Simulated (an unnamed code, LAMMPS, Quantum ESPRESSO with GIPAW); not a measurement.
# P6Al4Ca2O23: 27Al MQMAS, from peak positions to sites

The model is an aluminophosphate glass of 35 atoms, P6Al4Ca2O23, relaxed by DFT; shifts by GIPAW (PBE, against aqueous Al3+), field gradients by PAW. The triple-quantum MAS spectrum is simulated at 9.4 T (104.4 MHz, spin 5/2), sheared, with both axes in ppm so that δ_F1 = δ_iso − (10/17) δ_QIS and the centre of gravity δ_F2 = δ_iso + δ_QIS.

```
ridge  atoms  δ_F1 (ppm)  δ_F2 (ppm)
    1      1       87.85      -38.46
    2      1       69.31       47.21
    3      1       62.91       35.36
    4      1       28.35      -37.00
```

**Question.** Find δ_iso and P_Q for each ridge.

δ_iso = (17 δ_F1 + 10 δ_F2) / 27 and δ_QIS = (17/27)(δ_F2 − δ_F1) = −6000 (P_Q/ν0)² ppm, with P_Q = |C_Q| (1 + η²/3)^½.

```
ridge  δ_iso (ppm)  P_Q (MHz)  surroundings in the model  mean bond (Å)  bridge angle (°)
    1         41.1      12.02                      Al[4]          1.779               144
    2         61.1       5.03                      Al[4]          1.765               133
    3         52.7       5.61                      Al[4]          1.771               140
    4          4.1       8.64                      Al[6]          1.952               132
```

The last columns come from the model and can't be read from the spectrum alone. Sites with P_Q over about 8 MHz are hard to excite and would be weak in a measured spectrum. By surroundings the 27Al shifts are Al[4]: 41.1 to 61.1; Al[6]: 4.1 ppm. The shares of structural units belong to this one small cell, cooled at 50 K/ps, and are not those of a real glass; strain and the lack of motion tend to raise C_Q of tetrahedral and modifier sites. In tests on four oxide crystals this set-up gave field gradients 4 to 9 % above those of a second PAW code at oxygen, and 6 % below at Al in corundum. The response used a single k-point, (¼, ¼, ¼). In tests on three oxide cells of about 25 atoms that left errors of 1 to 3.5 ppm on Si and Al, under 1 ppm on B, Li and H and 5 to 12 ppm on O (r.m.s., against a shifted 2×2×2 mesh); other nuclei were not tested. Spans missed by up to 10 ppm on Si and Al and by tens of ppm on O, so none are given for anions. The reference line of 27Al has a scatter of 4.0 ppm.

Wall times in the study that this comes from, which may hold more runs than are used here (PBE, Ca2Al4P6O23, 35 atoms), on shared hosts:

| program | run | k-mesh | cutoff | hardware | wall time |
| --- | --- | --- | --- | --- | --- |
| unnamed code | SCF and fields at the nuclei | 2×2×2 | 420 eV | 4 threads of Arm Neoverse V1 | 20 s |

Each time is that of one step. Some steps read the files of earlier runs, which need not all be listed here.

[Logs are printed without paths, hosts, clocks, repeated set-up lines and the standing remarks that a program may print on its own settings, such as how far it seeks lower states.]

[Hosts, paths, dates, database ids (printed as entryN), source tags and the programs' standing remarks are cut or masked in the printed files.]

[Where a shifted k mesh is named, it is that of the shielding runs; field gradients and relaxations by the unnamed code can have run on the unshifted mesh.]

[This study's Quantum ESPRESSO runs used a patched development version (8.0dev).]
